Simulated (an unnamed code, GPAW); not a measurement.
## The basis that the transmission of a Zr chain with one Ti atom in line needs

Wanted: the zero-bias transmission of a Zr chain with one Ti atom in line on a ladder of levels, with run times.

Main program and level: GPAW 26.7.0 and the unnamed code; unnamed-code plane waves; Landauer transmission by layers, zero bias, in the first sound run; inputs show where later runs differ.

### Step 1. The structure

The cell holds 13 atoms: 12 Zr and 1 Ti. Cell: a = 9.000 Å, b = 9.000 Å, c = 33.462 Å, α = 90.0°, β = 90.0°, γ = 90.0°. Regions: left lead, 6 atoms (6 Zr); channel, 1 atom (1 Ti); right lead, 6 atoms (6 Zr). Vacuum lies along a and b. The structure is stacked along c, and the current runs across the ab planes.

Structure file:

```cif
data_structure
_symmetry_space_group_name_H-M 'P 1'
_symmetry_Int_Tables_number 1
_cell_length_a 9.0000
_cell_length_b 9.0000
_cell_length_c 33.4622
_cell_angle_alpha 90.000
_cell_angle_beta 90.000
_cell_angle_gamma 90.000
_cell_volume 2710.44
loop_
_atom_site_label
_atom_site_type_symbol
_atom_site_fract_x
_atom_site_fract_y
_atom_site_fract_z
_atom_site_occupancy
Zr1 Zr 0.50000 0.50000 0.03885 1
Zr2 Zr 0.50000 0.50000 0.11655 1
Zr3 Zr 0.50000 0.50000 0.19425 1
Zr4 Zr 0.50000 0.50000 0.27195 1
Zr5 Zr 0.50000 0.50000 0.34965 1
Zr6 Zr 0.50000 0.50000 0.42735 1
Ti7 Ti 0.50000 0.50000 0.50000 1
Zr8 Zr 0.50000 0.50000 0.57265 1
Zr9 Zr 0.50000 0.50000 0.65035 1
Zr10 Zr 0.50000 0.50000 0.72805 1
Zr11 Zr 0.50000 0.50000 0.80575 1
Zr12 Zr 0.50000 0.50000 0.88345 1
Zr13 Zr 0.50000 0.50000 0.96115 1
```

### Step 2. Plane waves, PBE

A plane-wave run comes first: its basis does not favour the atoms, so it serves as the reference for the orbital bases.

The input, input.yaml:

```yaml
crystal:
  lattice:
    - [9.0, 0.0, 0.0]
    - [0.0, 9.0, 0.0]
    - [0.0, 0.0, 33.4622]
  atoms:
    - { symbol: Zr, position: [0.5, 0.5, 0.0388498066] }
    - { symbol: Zr, position: [0.5, 0.5, 0.1165494199] }
    - { symbol: Zr, position: [0.5, 0.5, 0.1942490332] }
    - { symbol: Zr, position: [0.5, 0.5, 0.2719486465] }
    - { symbol: Zr, position: [0.5, 0.5, 0.3496482598] }
    - { symbol: Zr, position: [0.5, 0.5, 0.4273478731] }
    - { symbol: Ti, position: [0.5, 0.5, 0.5] }
    - { symbol: Zr, position: [0.5, 0.5, 0.5726521269] }
    - { symbol: Zr, position: [0.5, 0.5, 0.6503517402] }
    - { symbol: Zr, position: [0.5, 0.5, 0.7280513535] }
    - { symbol: Zr, position: [0.5, 0.5, 0.8057509668] }
    - { symbol: Zr, position: [0.5, 0.5, 0.8834505801] }
    - { symbol: Zr, position: [0.5, 0.5, 0.9611501934] }
kpoints:
  mp_grid: { grid: [1, 1, 3] }
hamiltonian:
  xc: pbe
scf:
  occupations: { method: fermi_dirac, width: 0.1 }
output:
  transmission:
    leads: [[0, 1]]
    e_range: [-2, 2]
    de: 0.05
    kmesh: [1, 1]
    reduced_basis: true
  write_potential: true
  write_density: true
  volumetric_format: npy
```

Command:

```
> dft run input.yaml --threads 2 --pin off --max-ram 4096MiB --backend cpu --events-out ev --progress --plain --runs-dir out
```

Numbers of over 12 decimals in the logs are rounded to 6 here.

Output:

```text
Engine: dft, aarch64-unknown-linux-gnu
Pseudopotentials: kind: paw
Pseudopotential: Zr, paw, valence charge 12, recommended cutoff 420 eV (normal), Zr.paw
Pseudopotential: Ti, paw, valence charge 12, recommended cutoff 420 eV (normal), Ti.paw
Functional definition: PBE
  parameter kappa = 0.804
  parameter beta = 0.066725
  exchange = pbe_x(kappa = kappa, mu = beta*pi^2/3)
  correlation = pbe_c(beta = beta)
Crystal: 13 atoms, lattice volume = 2710.438 Å³
Basis set: ecut = 420 eV, 52971 PW (Γ)
Bands: 94, of which v1, the nominal top of the filled ones, is band 78 counted from 1 (77 counted from 0)
Symmetry: 16 space group operations
Space group: P4/mmm (ITA 123), of the structure as read, at distance tolerance 1.4e-4 Å
k-points: 2 of 3
Non-local potential: Zr, projectors of the file, l = 0: 3, l = 1: 2, l = 2: 2, l = 3: 2
Non-local potential: Ti, projectors of the file, l = 0: 3, l = 1: 2, l = 2: 3, l = 3: 1
PAW form: soft (Blöchl's): semilocal exchange-correlation on the pseudo side does not see the compensation charge
PAW one-centre angular grid: Zr, 590 points (default); XC on 64 Gauss nodes
PAW one-centre angular grid: Ti, 590 points (default); XC on 64 Gauss nodes
Initial density: superposition of atomic densities (neutral atoms: chi_scale 0, normalization atom), corrected by the library's trained network
Initial wavefunctions: pseudopotential atomic-orbital guess
Functional: x = pbe(κ = 0.804, μ = 0.219515), c = pbe(β = 0.066725)
SCF iter   1: F=—  HF=-52657.437626 eV  |F-HF|=—  |Δ(HF+E_count)|=         —  Δρ=5.12e-3  dr2=9.85e-1  ethr=1.77e-3  ⟨swp⟩=7.5  Hψ=1496  notcnv=0
automatic band count: the SCF goes on with 110 bands, as 94 were too few: the levels above may hold too much charge
preconditioner: auto → LDOS  [metal: Δε(μ)=0.012 eV  Ē_g=1.661 eV  σ=0.100 eV  W_gap=0.03  n_scr=246 (ndim 8)  ℏωp=5.1 eV  f_vac=0.650  D(μ)=48.46/eV (n_scr^D=278)  β→1.0]
SCF iter   2: F=—  HF=-52657.482771 eV  |F-HF|=—  |Δ(HF+E_count)|=   4.51e-2  Δρ=2.05e-3  dr2=1.27e-1  ethr=6.31e-4  ⟨swp⟩=2.0  Hψ=370  notcnv=0
SCF iter   3: F=—  HF=-52657.472675 eV  |F-HF|=—  |Δ(HF+E_count)|=   1.01e-2  Δρ=1.31e-3  dr2=1.05e-1  ethr=8.13e-5  ⟨swp⟩=2.0  Hψ=400  notcnv=0
SCF iter   4: F=—  HF=-52657.457273 eV  |F-HF|=—  |Δ(HF+E_count)|=   1.54e-2  Δρ=3.30e-4  dr2=9.18e-3  ethr=6.74e-5  ⟨swp⟩=2.0  Hψ=400  notcnv=0
SCF iter   5: F=—  HF=-52657.457304 eV  |F-HF|=—  |Δ(HF+E_count)|=   3.13e-5  Δρ=2.74e-4  dr2=5.22e-3  ethr=5.89e-6  ⟨swp⟩=2.5  Hψ=388  notcnv=0
SCF iter   6: F=—  HF=-52657.456800 eV  |F-HF|=—  |Δ(HF+E_count)|=   5.04e-4  Δρ=4.59e-5  dr2=1.34e-4  ethr=3.35e-6  ⟨swp⟩=2.0  Hψ=267  notcnv=0
SCF iter   7: F=—  HF=-52657.456861 eV  |F-HF|=—  |Δ(HF+E_count)|=   6.11e-5  Δρ=3.10e-5  dr2=7.33e-5  ethr=8.57e-8  ⟨swp⟩=3.0  Hψ=340  notcnv=0
SCF iter   8: F=—  HF=-52657.457069 eV  |F-HF|=—  |Δ(HF+E_count)|=   2.08e-4  Δρ=1.38e-5  dr2=1.60e-5  ethr=4.70e-8  ⟨swp⟩=2.0  Hψ=273  notcnv=0
SCF iter   9: F=—  HF=-52657.457071 eV  |F-HF|=—  |Δ(HF+E_count)|=   1.41e-6  Δρ=5.68e-6  dr2=2.77e-6  ethr=1.02e-8  ⟨swp⟩=3.5  Hψ=293  notcnv=0
SCF iter  10: F=—  HF=-52657.457071 eV  |F-HF|=—  |Δ(HF+E_count)|=   1.72e-7  Δρ=2.16e-6  dr2=2.98e-7  ethr=1.77e-9  ⟨swp⟩=3.5  Hψ=311  notcnv=0
iter 11 met the thresholds in force, and the SCF goes on: an eigenvalue changes by 52.36 meV, over its tolerance of 10.00 meV (output.eigenvalues, Limitations)
SCF iter  11: F=-52657.457071 eV  HF=-52657.457071 eV  |F-HF|=1.61e-8  |Δ(HF+E_count)|=   7.93e-7  Δρ=5.61e-7  dr2=2.60e-8  ethr=6.41e-11  ⟨swp⟩=123.5  Hψ=962  notcnv=0
iter 12 met the thresholds in force, and the SCF goes on: an eigenvalue changes by 52.36 meV, over its tolerance of 10.00 meV (output.eigenvalues, Limitations)
SCF iter  12: F=-52657.457071 eV  HF=-52657.457071 eV  |F-HF|=3.24e-9  |Δ(HF+E_count)|=   9.39e-9  Δρ=2.52e-7  dr2=5.18e-9  ethr=1.66e-11  ⟨swp⟩=1.0  Hψ=546  notcnv=0
SCF iter  13: F=-52657.457071 eV  HF=-52657.457071 eV  |F-HF|=1.00e-9  |Δ(HF+E_count)|=  7.49e-10  Δρ=1.07e-7  dr2=1.34e-9  ethr=3.32e-12  ⟨swp⟩=1.0  Hψ=508  notcnv=0
the search or the solves at the SCF's close seem to have found levels that the self-consistency loop had missed (the run counts 1). By its estimate they hold 4.53e-6 electrons. The energies and the density leave them out; if the run goes on with those levels, later outputs use occupations computed again with them
SCF 1 converged in 13 iterations: F = -52657.457071 eV  dr2 = 1.34e-9
  greatest PAW one-centre occupation: 0.999 electrons in one spin orbital (limit 2), on the Ti atom at site 6 (counted from 0), in its partial waves of l = 0
transmission: 6 of 57 steps passed
transmission: 12 of 57 steps passed
[...]
transmission: 57 of 57 steps passed
WARN: The input density's exchange-correlation potential varies sharply where the density is thin. Do not read a vacuum level from v_tot or v_xc, or from such a field of the output density. On a cell that repeats whose density bears no net charge and no dipole along the vacuum's axis use v_es (v_loc + v_h of the components); under efield.dipole_correction with no amplitude use v_es + v_field, which holds any external [...]
SCF converged after 13 iterations
an eigenvalue changed by more than its tolerance at an iteration that met the thresholds in force, so the SCF went on 2 times: the last check was not made
the last check of whether an eigenvalue changes by more than its tolerance under the output density was not made (no_room)
Free energy (F): -52657.457071 eV
Harris-Foulkes:  -52657.457071 eV  (|F-HF|=1.00e-9)
Internal energy: -52655.986926 eV  (E = F + TS)
E sigma→0 (E₀):  -52656.721999 eV
Entropy (-TS):   -1.470145 eV (-113.088 meV/atom)
Fermi energy:    -1.496547 eV
--- Per-component energies (eV) ---
  E_band       = -3738.273448
  E_kinetic    = 4251.507501
  E_local      = -29712.548482  (includes V_loc(G=0)·N_el)
  E_nonlocal   = 1019.949663
  E_hartree    = 12106.219056
  E_xc         = -1993.915536
  E_vxc        = -2354.707979  (∫ρ·V_xc dr)
  E_paw        = -36510.860099  (= ΣΔE_a)
  E_vpaw       = -1154.913674  (= ΣTr[D̂ρ^β])
  E_aug_tail   = 0.000441  (compensation charges beyond the density's cutoff)
  E_ewald      = -1816.339470
  E_smearing   = -1.470145  (= −TS)
  E_closure    = 0.000000  (closes the sum)
  Σ components = -52657.457071   (vs F -52657.457071, Δ=0.00e0)
--- Band table (eV) ---
  k-point 0: bands = [... 74 lower, -1.6329, -1.6234, -1.5110, -1.4807, -1.4260, -1.4228, -1.3978, -1.3922, ... 28 higher]
  k-point 1: bands = [... 74 lower, -1.6885, -1.5014, -1.4723, -1.4712, -1.4422, -1.4360, -1.4360, -1.3898, ... 28 higher]
--- Transmission ---
  basis      : 717 plane waves across, 57 finite elements along
  points     : 1, standing for a mesh of 1 x 1
  energies   : 81 from -2.000000 to 2.000000 eV about the Fermi level, 0.050000 eV apart; the leads are filled to 0.000000 eV, and channels, transmission and decay are at 0.000000 eV
  crystal 0  : Zr1, at the sites [0, 1], period 2.6000 Å, over 31.20 Å; its Hamiltonian steps by up to 3.7 meV
    offset         : up to 0.0000 Å between an atom of the period and one for which it stands
    channels       : 5.000000e0 a spin
    conductance    : none, the energies end too early or step too widely for 300 K: set another output.transmission.e_range or a lower de, or, where they end at an eighth of basis.ecutwfc, a higher one
  junction   : crystal 0 to crystal 0, 0.70 to 31.56 Å
    transmission   : 4.927476e0 a spin
    conductance    : none, the energies end too early or step too widely for 300 K: set another output.transmission.e_range or a lower de, or, where they end at an eighth of basis.ecutwfc, a higher one
```

Elapsed: 35 min, on 2 threads of Arm Neoverse V2, shared host; peak memory 3.4 GiB; 64 min of CPU time.

The column dr2 measures how far the density is from self-consistency, as an energy; F and HF (Harris–Foulkes) agree once it is small.

This step gave:

| Property | Result |
| --- | --- |
| free energy | -52657.4571 eV |
| smearing term TS | 1.470 eV |
| symmetry operations | 16 |
| lead level | 0 eV from the Fermi level |
| transmission at the Fermi level (one spin) | 4.927 |
| open channels of the lead at the Fermi level (one spin) | 5 |
| step of the potential along the lead | 3.7 meV |
| offset of the lead | 0 Å |

One spin. Transmission, zone mean against energy, zero at the Fermi level:

energy (eV), transmission, zone mean and a bar from the least value:
```
   -2.000       1.00 
   -1.800       1.00 
   -1.600       1.00 
   -1.400       2.83 ###########
   -1.200       2.90 ############
   -1.000       3.93 ##################
   -0.800       3.93 ##################
   -0.600       3.93 ##################
   -0.400       3.94 ##################
   -0.200       3.94 ##################
    0.000       4.93 ########################
    0.100       5.91 ##############################
    0.200       5.89 ##############################
    0.400       5.84 ##############################
    0.600       5.73 #############################
    0.800       5.60 ############################
    1.000       5.42 ###########################
    1.200       4.37 #####################
    1.400       3.87 ##################
    1.600       3.79 #################
    1.800       3.52 ###############
    2.000       1.98 ######
```

One spin. Open channels, zone mean against energy, zero at the Fermi level:

energy (eV), open channels, zone mean and a bar from the least value:
```
    -2.00       1.00 
    -1.85       1.00 
    -1.70       1.00 
    -1.60       1.00 
    -1.45       3.00 ############
    -1.30       3.00 ############
    -1.15       3.00 ############
    -1.05       3.00 ############
    -0.90       4.00 ##################
    -0.75       4.00 ##################
    -0.60       4.00 ##################
    -0.50       4.00 ##################
    -0.35       4.00 ##################
    -0.20       4.00 ##################
    -0.05       4.00 ##################
     0.00       5.00 ########################
     0.05       6.00 ##############################
     0.20       6.00 ##############################
     0.35       6.00 ##############################
     0.50       6.00 ##############################
     0.60       6.00 ##############################
     0.75       6.00 ##############################
     0.90       6.00 ##############################
     1.05       6.00 ##############################
     1.15       6.00 ##############################
     1.30       4.00 ##################
     1.45       4.00 ##################
     1.60       4.00 ##################
     1.70       4.00 ##################
     1.85       4.00 ##################
     2.00       2.00 ######
```

Crystal 0, spin -, k parallel (0, 0); distinct values, listed up to 1.5 1/Å. Im kz of the slowest decaying states against energy, zero at the Fermi level:

```tsv
energy (eV)	decay 1 (Å⁻¹)	decay 2 (Å⁻¹)	decay 3 (Å⁻¹)	decay 4 (Å⁻¹)
-2.00	0.299	0.469	0.836	0.847
-1.85	0.249	0.427	0.806	0.817
-1.70	0.184	0.381	0.775	0.786
-1.50	0.312	0.731	0.742	0.989
-1.35	0.252	0.696	0.707	0.968
-1.20	0.178	0.658	0.670	0.946
-1.05	0.0427	0.617	0.630	0.923
-0.90	0.573	0.586	0.900	1.03
-0.70	0.508	0.522	0.868	1.01
-0.55	0.451	0.466	0.843	0.989
-0.40	0.384	0.402	0.817	0.968
-0.25	0.302	0.323	0.790	0.947
-0.10	0.183	0.215	0.762	0.926
0.00	0.0821	0.742	0.912	1.06
0.10	0.722	0.897	1.04	1.17
0.25	0.689	0.874	1.02	1.15
0.40	0.655	0.851	1.00	1.13
0.55	0.617	0.827	0.982	1.11
0.70	0.575	0.802	0.960	1.10
0.90	0.508	0.768	0.931	1.07
1.05	0.444	0.742	0.908	1.05
1.20	0.343	0.714	0.885	1.03
1.35	0.238	0.685	0.861	1.02
1.50	0.280	0.655	0.836	0.996
1.70	0.303	0.613	0.802	0.969
1.85	0.311	0.579	0.775	0.949
2.00	0.108	0.116	0.315	0.543
```

Crystal 0, spin -, k parallel (0, 0). Table of Re kz of states that move upwards by energy, zero at the Fermi level:

```tsv
energy (eV)	channel 1 (Å⁻¹)	channel 2 (Å⁻¹)	channel 3 (Å⁻¹)	channel 4 (Å⁻¹)	channel 5 (Å⁻¹)	channel 6 (Å⁻¹)
-2.000	0.229	-	-	-	-	-
-1.800	0.275	-	-	-	-	-
-1.600	0.317	-	-	-	-	-
-1.400	-1.06	-1.06	0.359	-	-	-
-1.200	-0.959	-0.959	0.402	-	-	-
-1.000	-0.888	-0.888	0.0872	0.445	-	-
-0.800	-0.828	-0.828	0.207	0.489	-	-
-0.600	-0.775	-0.775	0.273	0.534	-	-
-0.400	-0.726	-0.726	0.321	0.578	-	-
-0.200	-0.679	-0.679	0.361	0.621	-	-
0.000	-0.633	-0.633	0.0772	0.394	0.664	-
0.200	-0.587	-0.587	0.273	0.295	0.424	0.705
0.400	-0.541	-0.541	0.400	0.414	0.451	0.745
0.600	-0.491	-0.491	0.476	0.499	0.510	0.784
0.800	-0.435	-0.435	0.500	0.586	0.595	0.822
1.000	-0.363	-0.363	0.523	0.668	0.675	0.860
1.200	-0.230	-0.230	0.545	0.747	0.754	0.897
1.400	0.567	0.828	0.834	0.934	-	-
1.600	0.588	0.915	0.921	0.971	-	-
1.800	0.609	1.01	1.02	1.03	-	-
2.000	0.629	1.05	-	-	-	-
```

The electrostatic potential energy of an electron (with the applied field's), less the Fermi level, planar mean oscillates, so the rows of the table below give means over windows of 2.68 Å about each position, cut where the curve ends. Its maxima inside the range that stand out by 2 % of the span (Å: eV): 2.5: 3.13, 5.2: 3.14, 7.7: 3.13, 10.4: 3.14, 12.9: 3.12, 15.6: 3.13, 17.8: 3.13, 20.5: 3.12, 23.1: 3.14, 25.7: 3.13, 28.3: 3.14, 30.9: 3.13. Its minima: 1.3: 0.850, 3.9: 0.847, 6.5: 0.853, 9.1: 0.844, 11.7: 0.854, 14.3: 0.828, 16.8: 1.87, 19.2: 0.828, 21.7: 0.854, 24.4: 0.844, 26.9: 0.853, 29.6: 0.847, 32.1: 0.850.

Table of electrostatic potential energy of an electron (with the applied field's), less the Fermi level, planar mean by z; means over each step:

```tsv
z (Å)	electrostatic potential energy of an electron (with the applied field's), less the Fermi level, planar mean (eV)
1.34	2.12
4.02	2.12
6.70	2.12
9.38	2.12
12.06	2.11
14.74	2.10
17.42	2.41
20.10	2.06
22.78	2.06
25.46	2.06
28.14	2.06
30.82	2.06
```

The valence density, planar mean oscillates, so the rows of the table below give means over windows of 2.53 Å about each position, cut where the curve ends. Its maxima inside the range that stand out by 2 % of the span (Å: e/Å³): 1.3: 0.0999, 3.9: 0.0999, 6.5: 0.1000, 9.1: 0.0999, 11.7: 0.100, 14.3: 0.0997, 16.8: 0.131, 19.2: 0.0997, 21.7: 0.100, 24.4: 0.0999, 26.9: 0.1000, 29.6: 0.0999, 32.1: 0.0999. Its minima: 2.5: 0.0224, 5.2: 0.0222, 7.7: 0.0223, 10.4: 0.0222, 12.9: 0.0223, 15.6: 0.0217, 17.8: 0.0217, 20.5: 0.0223, 23.1: 0.0222, 25.7: 0.0223, 28.3: 0.0222, 30.9: 0.0224.

The valence density, planar mean by z; means over each step:

```tsv
z (Å)	valence density, planar mean (e/Å³)
1.26	0.0579
3.79	0.0579
6.33	0.0579
8.86	0.0579
11.39	0.0578
13.92	0.0577
16.45	0.0614
18.98	0.0578
21.51	0.0579
24.04	0.0578
26.57	0.0577
29.10	0.0576
31.63	0.0574
```

T at the Fermi level is 4.93 of 5 open channels a spin.

[end of part 1 of 3]

[Logs are printed without paths, hosts, clocks, repeated set-up lines and the standing remarks that a program may print on its own settings, such as how far it seeks lower states.]

[Hosts, paths, dates, database ids (printed as entryN), source tags and the programs' standing remarks are cut or masked in the printed files.]
